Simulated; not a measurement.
## Sb chain started as a zigzag under tension and compression

Aim: how do moment and conductance of the Sb chain started as a zigzag follow its length?

Program: an electronic-structure code. Level of theory: DFT PBE, plane waves, PAW; relaxation of a chain's period, in the first sound run; inputs show where later runs differ. Results are calculated unless marked as measured.

Report form: the programs' logs are mostly left out.

### Step 1. Starting point

The cell holds 2 atoms: 2 Sb. Its edges and angles: a = 9.000 Å, b = 7.500 Å, c = 4.664 Å, α = 90.0°, β = 90.0°, γ = 90.0°. Vacuum lies along a and b. The structure's axis is c.

### Step 2. Relaxing the period

Band widths follow the bond lengths, so the chain is relaxed first. The atoms and the third cell vector are free; the box across stays fixed as vacuum. Moments are seeded so that a magnetic state can form if it lies lower. A Fermi-Dirac smearing is set since the result may be a metal. The pressure printed is a third of the stress's trace over the whole box, vacuum included; only the stress along the axis is relaxed.

Contents of input.yaml:

```yaml
crystal:
  lattice:
    - [9.0, 0.0, 0.0]
    - [0.0, 7.5, 0.0]
    - [0.0, 0.0, 4.6637291855]
  atoms:
    - { symbol: Sb, position: [0.431118089, 0.5, 0.0], spin: 0.3 }
    - { symbol: Sb, position: [0.568881911, 0.5, 0.5], spin: 0.3 }
magnetization:
  spin_polarized: true
kpoints:
  mp_grid: { grid: [1, 1, 18] }
scf:
  occupations: { method: fermi_dirac, width: 0.05 }
hamiltonian:
  xc: pbe
relax:
  cell: { fix: [a, b, alpha, beta, gamma] }
  max_steps: 60
```

Started as:

```bash
dft run input.yaml --threads 4 --pin off --max-ram 8192MiB --backend cpu --events-out ev --progress --plain --runs-dir out
```

Run time: 18 s. Hardware: 4 threads of Arm Neoverse V2, shared host; peak memory 0.61 GiB; 66 s of CPU time.

The steps of the relaxation:

| step | energy less that of the first step (eV) | largest force component (eV/Å) | pressure (GPa) | volume (Å³) |
| --- | --- | --- | --- | --- |
| 1 | 0.0000 | 1.5347 | 0.83 | 314.80 |
| 2 | -0.4592 | 0.4454 | -0.62 | 314.98 |
| 3 | -0.6849 | 0.7176 | -1.04 | 299.24 |
| 4 | -0.8830 | 0.0850 | -0.34 | 284.06 |
| 5 | -0.9492 | 0.0980 | -0.04 | 268.71 |
| 6 | -0.9497 | 0.0300 | 0.01 | 268.31 |
| 7 | -0.9497 | 0.0011 | 0.03 | 268.32 |
| 8* | -0.9483 | 0.0016 | 0.03 | 268.32 |

Relaxation steps marked * repeat the geometry before them on a plane-wave basis chosen anew for their cell, so energy and pressure can jump there.

The run keeps the 8 symmetry operations that it works with, so distortions that break them were not tested.

| cell as run | before | after | change |
| --- | --- | --- | --- |
| c (Å) | 4.664 | 3.975 | -14.8 % |

The atoms that moved most (Å, along periodic axes as changes of fractional coordinates times the final cell, across vacuum about the mean position):

| atom | dx | dy | dz | length |
| --- | --- | --- | --- | --- |
| Sb1 | -0.327 | 0.000 | 0.000 | 0.327 |
| Sb2 | 0.327 | 0.000 | 0.000 | 0.327 |

The relaxed structure:

```cif
data_structure
_symmetry_space_group_name_H-M 'P 1'
_symmetry_Int_Tables_number 1
_cell_length_a 9.0000
_cell_length_b 7.5000
_cell_length_c 3.9752
_cell_angle_alpha 90.000
_cell_angle_beta 90.000
_cell_angle_gamma 90.000
_cell_volume 268.32
loop_
_atom_site_label
_atom_site_type_symbol
_atom_site_fract_x
_atom_site_fract_y
_atom_site_fract_z
_atom_site_occupancy
Sb1 Sb 0.39477 0.50000 0.00000 1
Sb2 Sb 0.60523 0.50000 0.50000 1
```

Numbers from this step:

```
energy at zero smearing    : -12967.8493 eV
cell length along the wire : 3.975 Å
```

The cell's length comes to 3.975 Å with no moment. That is -15 % against the start, more than a small adjustment.

The cell shrank by 14.8 % in its periodic edges. First to last step the energy falls by 0.948 eV, across changes of basis; the largest move, 0.33 Å, is that of Sb1 and 1 other atom alike.

### Step 3. Strain along the wire, period over the relaxed period 0.88, k-mesh 1×1×23

This step: DFT PBE, plane waves, PAW; relaxation at a fixed period.

The period is set to 0.88 times the relaxed one and the atoms relax within it: the two rows can move towards or away from each other, so bond angles take up part of the strain.

The cell differs from the one that the last finished run ended in (c 3.975 → 3.498 Å).

input.yaml, the sections that differ from step 2:

```yaml
crystal:
  lattice:
    - [9.0, 0.0, 0.0]
    - [0.0, 7.5, 0.0]
    - [0.0, 0.0, 3.4981516437]
  atoms:
    - { symbol: Sb, position: [0.394772086, 0.5, 0.0], spin: 0.3 }
    - { symbol: Sb, position: [0.605227914, 0.5, 0.5], spin: 0.3 }
kpoints:
  mp_grid: { grid: [1, 1, 23] }
relax:
  max_steps: 40
# magnetization, scf, hamiltonian: as in step 2
```

It took 10 s on 4 threads; peak memory 0.53 GiB; 37 s of CPU time.

Step by step:

| step | energy less that of the first step (eV) | largest force component (eV/Å) |
| --- | --- | --- |
| 1 | 0.0000 | 2.2793 |
| 2 | -0.0240 | 1.2625 |
| 3 | -0.1754 | 0.4787 |
| 4 | -0.1892 | 0.0757 |
| 5 | -0.1895 | 0.0059 |
| 6 | -0.1895 | 0.0059 |

The run keeps the 8 symmetry operations that it works with, so distortions that break them were not tested.

The atoms that moved most (Å):

| atom | dx | dy | dz | length |
| --- | --- | --- | --- | --- |
| Sb1 | -0.090 | 0.000 | 0.000 | 0.090 |
| Sb2 | 0.090 | 0.000 | 0.000 | 0.090 |

Final coordinates:

```xyz
2
Lattice="9.0000 0.0000 0.0000 0.0000 7.5000 0.0000 0.0000 0.0000 3.4982" Properties=species:S:1:pos:R:3
Sb    3.4631    3.7500    0.0000
Sb    5.5369    3.7500    1.7491
```

Numbers from this step:

* energy at zero smearing: -12967.5305 eV

The relaxation ends 95 meV an atom lower, with a largest force component of 0.0059 eV/Å. The starting moments have collapsed: the run ends non-magnetic.

### Step 4. At a set period, period over the relaxed period 0.88, k-mesh 1×1×23

This step: DFT PBE, plane waves, PAW; channels and complex bands of a perfect chain.

The period is set to 0.88 times the relaxed one: the two rows can move towards or away from each other, so bond angles take up part of the strain.

input.yaml, the sections that differ from step 3:

```yaml
crystal:
  lattice:
    - [9.0, 0.0, 0.0]
    - [0.0, 7.5, 0.0]
    - [0.0, 0.0, 3.4981516437]
  atoms:
    - { symbol: Sb, position: [0.3847934082, 0.5, 0.0], spin: 0.3 }
    - { symbol: Sb, position: [0.6152065918, 0.5, 0.5], spin: 0.3 }
output:
  transmission:
    e_range: [-2, 2]
    de: 0.035
    kmesh: [1, 1]
    reduced_basis: true
    leads: [[0, 0]]
  stress: true
# magnetization, kpoints, scf, hamiltonian: as in step 3
# relax: removed
```

It took 55 s on 4 threads; peak memory 0.69 GiB; 3.2 min of CPU time.

Numbers from this step:

```
channels at the energy nearest the Fermi level, spin up   : 2
channels at the energy nearest the Fermi level, spin down : 2
conductance of the lead as this run defines it            : 2.000 G₀
band gap                                                  : 0 eV
```

Table of open channels of the lead by energy, zero at the Fermi level:

| energy (eV) | spin up | spin down |
| --- | --- | --- |
| -2.000 | 4 | 4 |
| -1.895 | 2 | 2 |
| -1.790 | 2 | 2 |
| -1.685 | 2 | 2 |
| -1.615 | 2 | 2 |
| -1.510 | 2 | 2 |
| -1.405 | 2 | 2 |
| -1.300 | 2 | 2 |
| -1.195 | 2 | 2 |
| -1.090 | 2 | 2 |
| -0.985 | 2 | 2 |
| -0.915 | 2 | 2 |
| -0.810 | 2 | 2 |
| -0.705 | 2 | 2 |
| -0.600 | 2 | 2 |
| -0.495 | 2 | 2 |
| -0.390 | 2 | 2 |
| -0.285 | 2 | 2 |
| -0.215 | 2 | 2 |
| -0.110 | 2 | 2 |
| -0.005 | 2 | 2 |
| 0.100 | 2 | 2 |
| 0.205 | 2 | 2 |
| 0.310 | 3 | 3 |
| 0.415 | 2 | 2 |
| 0.485 | 2 | 2 |
| 0.590 | 0 | 0 |
| 0.695 | 0 | 0 |
| 0.800 | 2 | 2 |
| 0.905 | 2 | 2 |
| 1.010 | 2 | 2 |
| 1.115 | 2 | 2 |
| 1.185 | 2 | 2 |
| 1.290 | 2 | 2 |
| 1.395 | 2 | 2 |
| 1.500 | 2 | 2 |
| 1.605 | 2 | 2 |
| 1.710 | 2 | 2 |
| 1.815 | 2 | 2 |
| 1.885 | 2 | 2 |

At the computed energy nearest the Fermi level there are 2 spin-up and 2 spin-down channels, and the thermal average gives 2.00 G₀.

### Step 5. At a strained period, period over the relaxed period 0.92, k-mesh 1×1×22

This step: DFT PBE, plane waves, PAW; relaxation at a fixed period.

The period is set to 0.92 times the relaxed one and the atoms relax within it: the two rows can move towards or away from each other, so bond angles take up part of the strain.

The cell differs from the one that the last finished run ended in (c 3.498 → 3.657 Å).

input.yaml, the sections that differ from step 4:

```yaml
crystal:
  lattice:
    - [9.0, 0.0, 0.0]
    - [0.0, 7.5, 0.0]
    - [0.0, 0.0, 3.6571585366]
  atoms:
    - { symbol: Sb, position: [0.394772086, 0.5, 0.0], spin: 0.3 }
    - { symbol: Sb, position: [0.605227914, 0.5, 0.5], spin: 0.3 }
kpoints:
  mp_grid: { grid: [1, 1, 22] }
relax:
  max_steps: 40
# magnetization, scf, hamiltonian: as in step 4
# output: removed
```

Elapsed: 9.4 s, on 4 threads; peak memory 0.54 GiB; 34 s of CPU time.

The steps of the relaxation:

| step | energy less that of the first step (eV) | largest force component (eV/Å) |
| --- | --- | --- |
| 1 | 0.0000 | 1.2169 |
| 2 | 0.1098 | 1.5645 |
| 3 | -0.0556 | 0.3284 |
| 4 | -0.0607 | 0.0385 |
| 5 | -0.0608 | 0.0012 |

Relaxation step 2 was tried and not accepted.

Forces are held to the 8 operations that the run works with; a distortion that breaks them can't arise in this run.

The atoms that moved most (Å):

| atom | dx | dy | dz | length |
| --- | --- | --- | --- | --- |
| Sb1 | -0.052 | 0.000 | 0.000 | 0.052 |
| Sb2 | 0.052 | 0.000 | 0.000 | 0.052 |

Final coordinates:

```
Sb
1.0
     9.00000    0.00000    0.00000
     0.00000    7.50000    0.00000
     0.00000    0.00000    3.65716
Sb
2
Direct
  0.38902 0.50000 0.00000
  0.61098 0.50000 0.50000
```

The relaxation ends 30 meV an atom lower, with a largest force component of 0.0012 eV/Å. The starting moments have collapsed: the run ends non-magnetic.

### Step 6. At a set period, period over the relaxed period 0.92, k-mesh 1×1×22

This step: DFT PBE, plane waves, PAW; channels and complex bands of a perfect chain.

The period is set to 0.92 times the relaxed one: the two rows can move towards or away from each other, so bond angles take up part of the strain.

input.yaml, the sections that differ from step 5:

```yaml
crystal:
  lattice:
    - [9.0, 0.0, 0.0]
    - [0.0, 7.5, 0.0]
    - [0.0, 0.0, 3.6571585366]
  atoms:
    - { symbol: Sb, position: [0.3890159524, 0.5, 0.0], spin: 0.3 }
    - { symbol: Sb, position: [0.6109840476, 0.5, 0.5], spin: 0.3 }
output:
  transmission:
    e_range: [-2, 2]
    de: 0.035
    kmesh: [1, 1]
    reduced_basis: true
    leads: [[0, 0]]
  stress: true
# magnetization, kpoints, scf, hamiltonian: as in step 5
# relax: removed
```

The job ended after 51 s (4 threads; peak memory 0.68 GiB; 3 min of CPU time).

At the computed energy nearest the Fermi level there are 2 spin-up and 2 spin-down channels, and the thermal average gives 1.87 G₀.

Between step 4 and this run (period over the relaxed period 0.92 and k-mesh 1×1×22) the value for the conductance of the lead as this run defines it moves from 2.00 G₀ to 1.87 G₀ (-6 %).

### Step 7. Strain along the wire, period over the relaxed period 0.96, k-mesh 1×1×21

This step: DFT PBE, plane waves, PAW; relaxation at a fixed period.

The period is set to 0.96 times the relaxed one and the atoms relax within it: the two rows can move towards or away from each other, so bond angles take up part of the strain.

The cell differs from the one that the last finished run ended in (c 3.657 → 3.816 Å).

input.yaml, the sections that differ from step 6:

```yaml
crystal:
  lattice:
    - [9.0, 0.0, 0.0]
    - [0.0, 7.5, 0.0]
    - [0.0, 0.0, 3.8161654295]
  atoms:
    - { symbol: Sb, position: [0.394772086, 0.5, 0.0], spin: 0.3 }
    - { symbol: Sb, position: [0.605227914, 0.5, 0.5], spin: 0.3 }
kpoints:
  mp_grid: { grid: [1, 1, 21] }
relax:
  max_steps: 40
# magnetization, scf, hamiltonian: as in step 6
# output: removed
```

It took 8.4 s on 4 threads; peak memory 0.54 GiB.

Relaxation path:

| step | energy less that of the first step (eV) | largest force component (eV/Å) |
| --- | --- | --- |
| 1 | 0.0000 | 0.5147 |
| 2 | 0.0281 | 0.8786 |
| 3 | -0.0110 | 0.0616 |
| 4 | -0.0112 | 0.0163 |
| 5 | -0.0112 | 0.0001 |

Relaxation step 2 was tried and not accepted.

Forces are held to the 8 operations that the run works with; a distortion that breaks them can't arise in this run.

The atoms that moved most (Å):

| atom | dx | dy | dz | length |
| --- | --- | --- | --- | --- |
| Sb1 | -0.022 | 0.000 | 0.000 | 0.022 |
| Sb2 | 0.022 | 0.000 | 0.000 | 0.022 |

The relaxed structure:

```xyz
2
Lattice="9.0000 0.0000 0.0000 0.0000 7.5000 0.0000 0.0000 0.0000 3.8162" Properties=species:S:1:pos:R:3
Sb    3.5309    3.7500    0.0000
Sb    5.4691    3.7500    1.9081
```

The relaxation ends 5.6 meV an atom lower, with a largest force component of 1.2e-4 eV/Å. The starting moments have collapsed: the run ends non-magnetic.

### Step 8. The chain at a fixed length, period over the relaxed period 0.96, k-mesh 1×1×21

This step: DFT PBE, plane waves, PAW; channels and complex bands of a perfect chain.

The period is set to 0.96 times the relaxed one: the two rows can move towards or away from each other, so bond angles take up part of the strain.

input.yaml, the sections that differ from step 7:

```yaml
crystal:
  lattice:
    - [9.0, 0.0, 0.0]
    - [0.0, 7.5, 0.0]
    - [0.0, 0.0, 3.8161654295]
  atoms:
    - { symbol: Sb, position: [0.3923221196, 0.5, 0.0], spin: 0.3 }
    - { symbol: Sb, position: [0.6076778804, 0.5, 0.5], spin: 0.3 }
output:
  transmission:
    e_range: [-2, 2]
    de: 0.035
    kmesh: [1, 1]
    reduced_basis: true
    leads: [[0, 0]]
  stress: true
# magnetization, kpoints, scf, hamiltonian: as in step 7
# relax: removed
```

The job ended after 48 s (4 threads; peak memory 0.64 GiB).

At the computed energy nearest the Fermi level there are 1 spin-up and 1 spin-down channels, and the thermal average gives 1.00 G₀.

For the conductance of the lead as this run defines it, step 4 gave 2.00 G₀; this run, with period over the relaxed period 0.96 and k-mesh 1×1×21, gives 1.00 G₀ (-50 %).

### Step 9. Strain along the wire, period over the relaxed period 1, k-mesh 1×1×21

This step: DFT PBE, plane waves, PAW; relaxation at a fixed period.

The period is set to 1.0 times the relaxed one and the atoms relax within it, as the point of reference.

input.yaml, the sections that differ from step 8:

```yaml
crystal:
  lattice:
    - [9.0, 0.0, 0.0]
    - [0.0, 7.5, 0.0]
    - [0.0, 0.0, 3.9751723224]
  atoms:
    - { symbol: Sb, position: [0.394772086, 0.5, 0.0], spin: 0.3 }
    - { symbol: Sb, position: [0.605227914, 0.5, 0.5], spin: 0.3 }
relax:
  max_steps: 40
# magnetization, kpoints, scf, hamiltonian: as in step 8
# output: removed
```

Run time: 3.6 s. Hardware: 4 threads; peak memory 0.54 GiB; 13 s of CPU time.

No atom moved by 0.005 Å in the relaxation.

### Step 10. At a set period, period over the relaxed period 1, k-mesh 1×1×21

This step: DFT PBE, plane waves, PAW; channels and complex bands of a perfect chain.

The period is set to 1.0 times the relaxed one, as the point of reference.

input.yaml: that of step 9 with these lines changed.

```diff
@@ -16,3 +16,9 @@
   xc: pbe
-relax:
-  max_steps: 40
+output:
+  transmission:
+    e_range: [-2, 2]
+    de: 0.035
+    kmesh: [1, 1]
+    reduced_basis: true
+    leads: [[0, 0]]
+  stress: true
```

Wall time 44 s (4 threads); peak memory 0.63 GiB.

Open channels of the lead against energy, zero at the Fermi level:

| energy (eV) | spin up | spin down |
| --- | --- | --- |
| -2.00 | 2 | 2 |
| -1.90 | 3 | 3 |
| -1.79 | 3 | 3 |
| -1.69 | 3 | 3 |
| -1.58 | 3 | 3 |
| -1.48 | 3 | 3 |
| -1.37 | 3 | 3 |
| -1.23 | 3 | 3 |
| -1.12 | 3 | 3 |
| -1.02 | 3 | 3 |
| -0.92 | 3 | 3 |
| -0.81 | 4 | 4 |
| -0.70 | 1 | 1 |
| -0.60 | 1 | 1 |
| -0.49 | 1 | 1 |
| -0.39 | 1 | 1 |
| -0.28 | 1 | 1 |
| -0.18 | 1 | 1 |
| -0.07 | 1 | 1 |
| -0.01 | 1 | 1 |
| 0.07 | 1 | 1 |
| 0.17 | 1 | 1 |
| 0.28 | 1 | 1 |
| 0.38 | 1 | 1 |
| 0.48 | 1 | 1 |
| 0.59 | 1 | 1 |
| 0.69 | 1 | 1 |
| 0.80 | 1 | 1 |
| 0.91 | 1 | 1 |
| 1.01 | 1 | 1 |
| 1.11 | 1 | 1 |
| 1.22 | 1 | 1 |
| 1.36 | 0 | 0 |
| 1.47 | 0 | 0 |
| 1.57 | 0 | 0 |
| 1.68 | 0 | 0 |
| 1.78 | 0 | 0 |
| 1.89 | 0 | 0 |
| 1.99 | 0 | 0 |

At the computed energy nearest the Fermi level there are 1 spin-up and 1 spin-down channels, and the thermal average gives 1.00 G₀.

### Step 11. At a strained period, period over the relaxed period 1.04, k-mesh 1×1×20

This step: DFT PBE, plane waves, PAW; relaxation at a fixed period.

The period is set to 1.04 times the relaxed one and the atoms relax within it: the two rows can move towards or away from each other, so bond angles take up part of the strain.

The cell differs from the one that the last finished run ended in (c 3.975 → 4.134 Å).

input.yaml, the sections that differ from step 10:

```yaml
crystal:
  lattice:
    - [9.0, 0.0, 0.0]
    - [0.0, 7.5, 0.0]
    - [0.0, 0.0, 4.1341792153]
  atoms:
    - { symbol: Sb, position: [0.394772086, 0.5, 0.0], spin: 0.3 }
    - { symbol: Sb, position: [0.605227914, 0.5, 0.5], spin: 0.3 }
kpoints:
  mp_grid: { grid: [1, 1, 20] }
relax:
  max_steps: 40
# magnetization, scf, hamiltonian: as in step 10
# output: removed
```

Wall time 7.3 s (4 threads); peak memory 0.57 GiB; 28 s of CPU time.

The relaxation ends 4.4 meV an atom lower, with a largest force component of 5.5e-4 eV/Å.

### Step 12. At a set period, period over the relaxed period 1.04, k-mesh 1×1×20

This step: DFT PBE, plane waves, PAW; channels and complex bands of a perfect chain.

The period is set to 1.04 times the relaxed one: the two rows can move towards or away from each other, so bond angles take up part of the strain.

input.yaml, the sections that differ from step 11:

```yaml
crystal:
  lattice:
    - [9.0, 0.0, 0.0]
    - [0.0, 7.5, 0.0]
    - [0.0, 0.0, 4.1341792153]
  atoms:
    - { symbol: Sb, position: [0.3971717164, 0.5, 0.0], spin: 0.3 }
    - { symbol: Sb, position: [0.6028282836, 0.5, 0.5], spin: 0.3 }
output:
  transmission:
    e_range: [-2, 2]
    de: 0.035
    kmesh: [1, 1]
    reduced_basis: true
    leads: [[0, 0]]
  stress: true
# magnetization, kpoints, scf, hamiltonian: as in step 11
# relax: removed
```

Elapsed: 48 s, on 4 threads; peak memory 0.67 GiB; 2.8 min of CPU time.

At the computed energy nearest the Fermi level there are 1 spin-up and 1 spin-down channels, and the thermal average gives 1.00 G₀. The change of length costs 0.035 eV a cell and leaves no moment.

For the conductance of the lead as this run defines it, step 4 gave 2.00 G₀; this run, with period over the relaxed period 1.04 and k-mesh 1×1×20, gives 1.00 G₀ (-50 %).

### Step 13. Strain along the wire, period over the relaxed period 1.08, k-mesh 1×1×19

This step: DFT PBE, plane waves, PAW; relaxation at a fixed period.

The period is set to 1.08 times the relaxed one and the atoms relax within it: the two rows can move towards or away from each other, so bond angles take up part of the strain.

The cell differs from the one that the last finished run ended in (c 4.134 → 4.293 Å).

input.yaml, the sections that differ from step 12:

```yaml
crystal:
  lattice:
    - [9.0, 0.0, 0.0]
    - [0.0, 7.5, 0.0]
    - [0.0, 0.0, 4.2931861082]
  atoms:
    - { symbol: Sb, position: [0.394772086, 0.5, 0.0], spin: 0.3 }
    - { symbol: Sb, position: [0.605227914, 0.5, 0.5], spin: 0.3 }
kpoints:
  mp_grid: { grid: [1, 1, 19] }
relax:
  max_steps: 40
# magnetization, scf, hamiltonian: as in step 12
# output: removed
```

Elapsed: 8 s, on 4 threads; peak memory 0.56 GiB; 30 s of CPU time.

The relaxation ends 15 meV an atom lower, with a largest force component of 0.0030 eV/Å.

[end of part 1 of 2]

[Logs are printed without paths, hosts, clocks, repeated set-up lines and the standing remarks that a program may print on its own settings, such as how far it seeks lower states.]

[Hosts, paths, dates, database ids (printed as entryN), source tags and the programs' standing remarks are cut or masked in the printed files.]
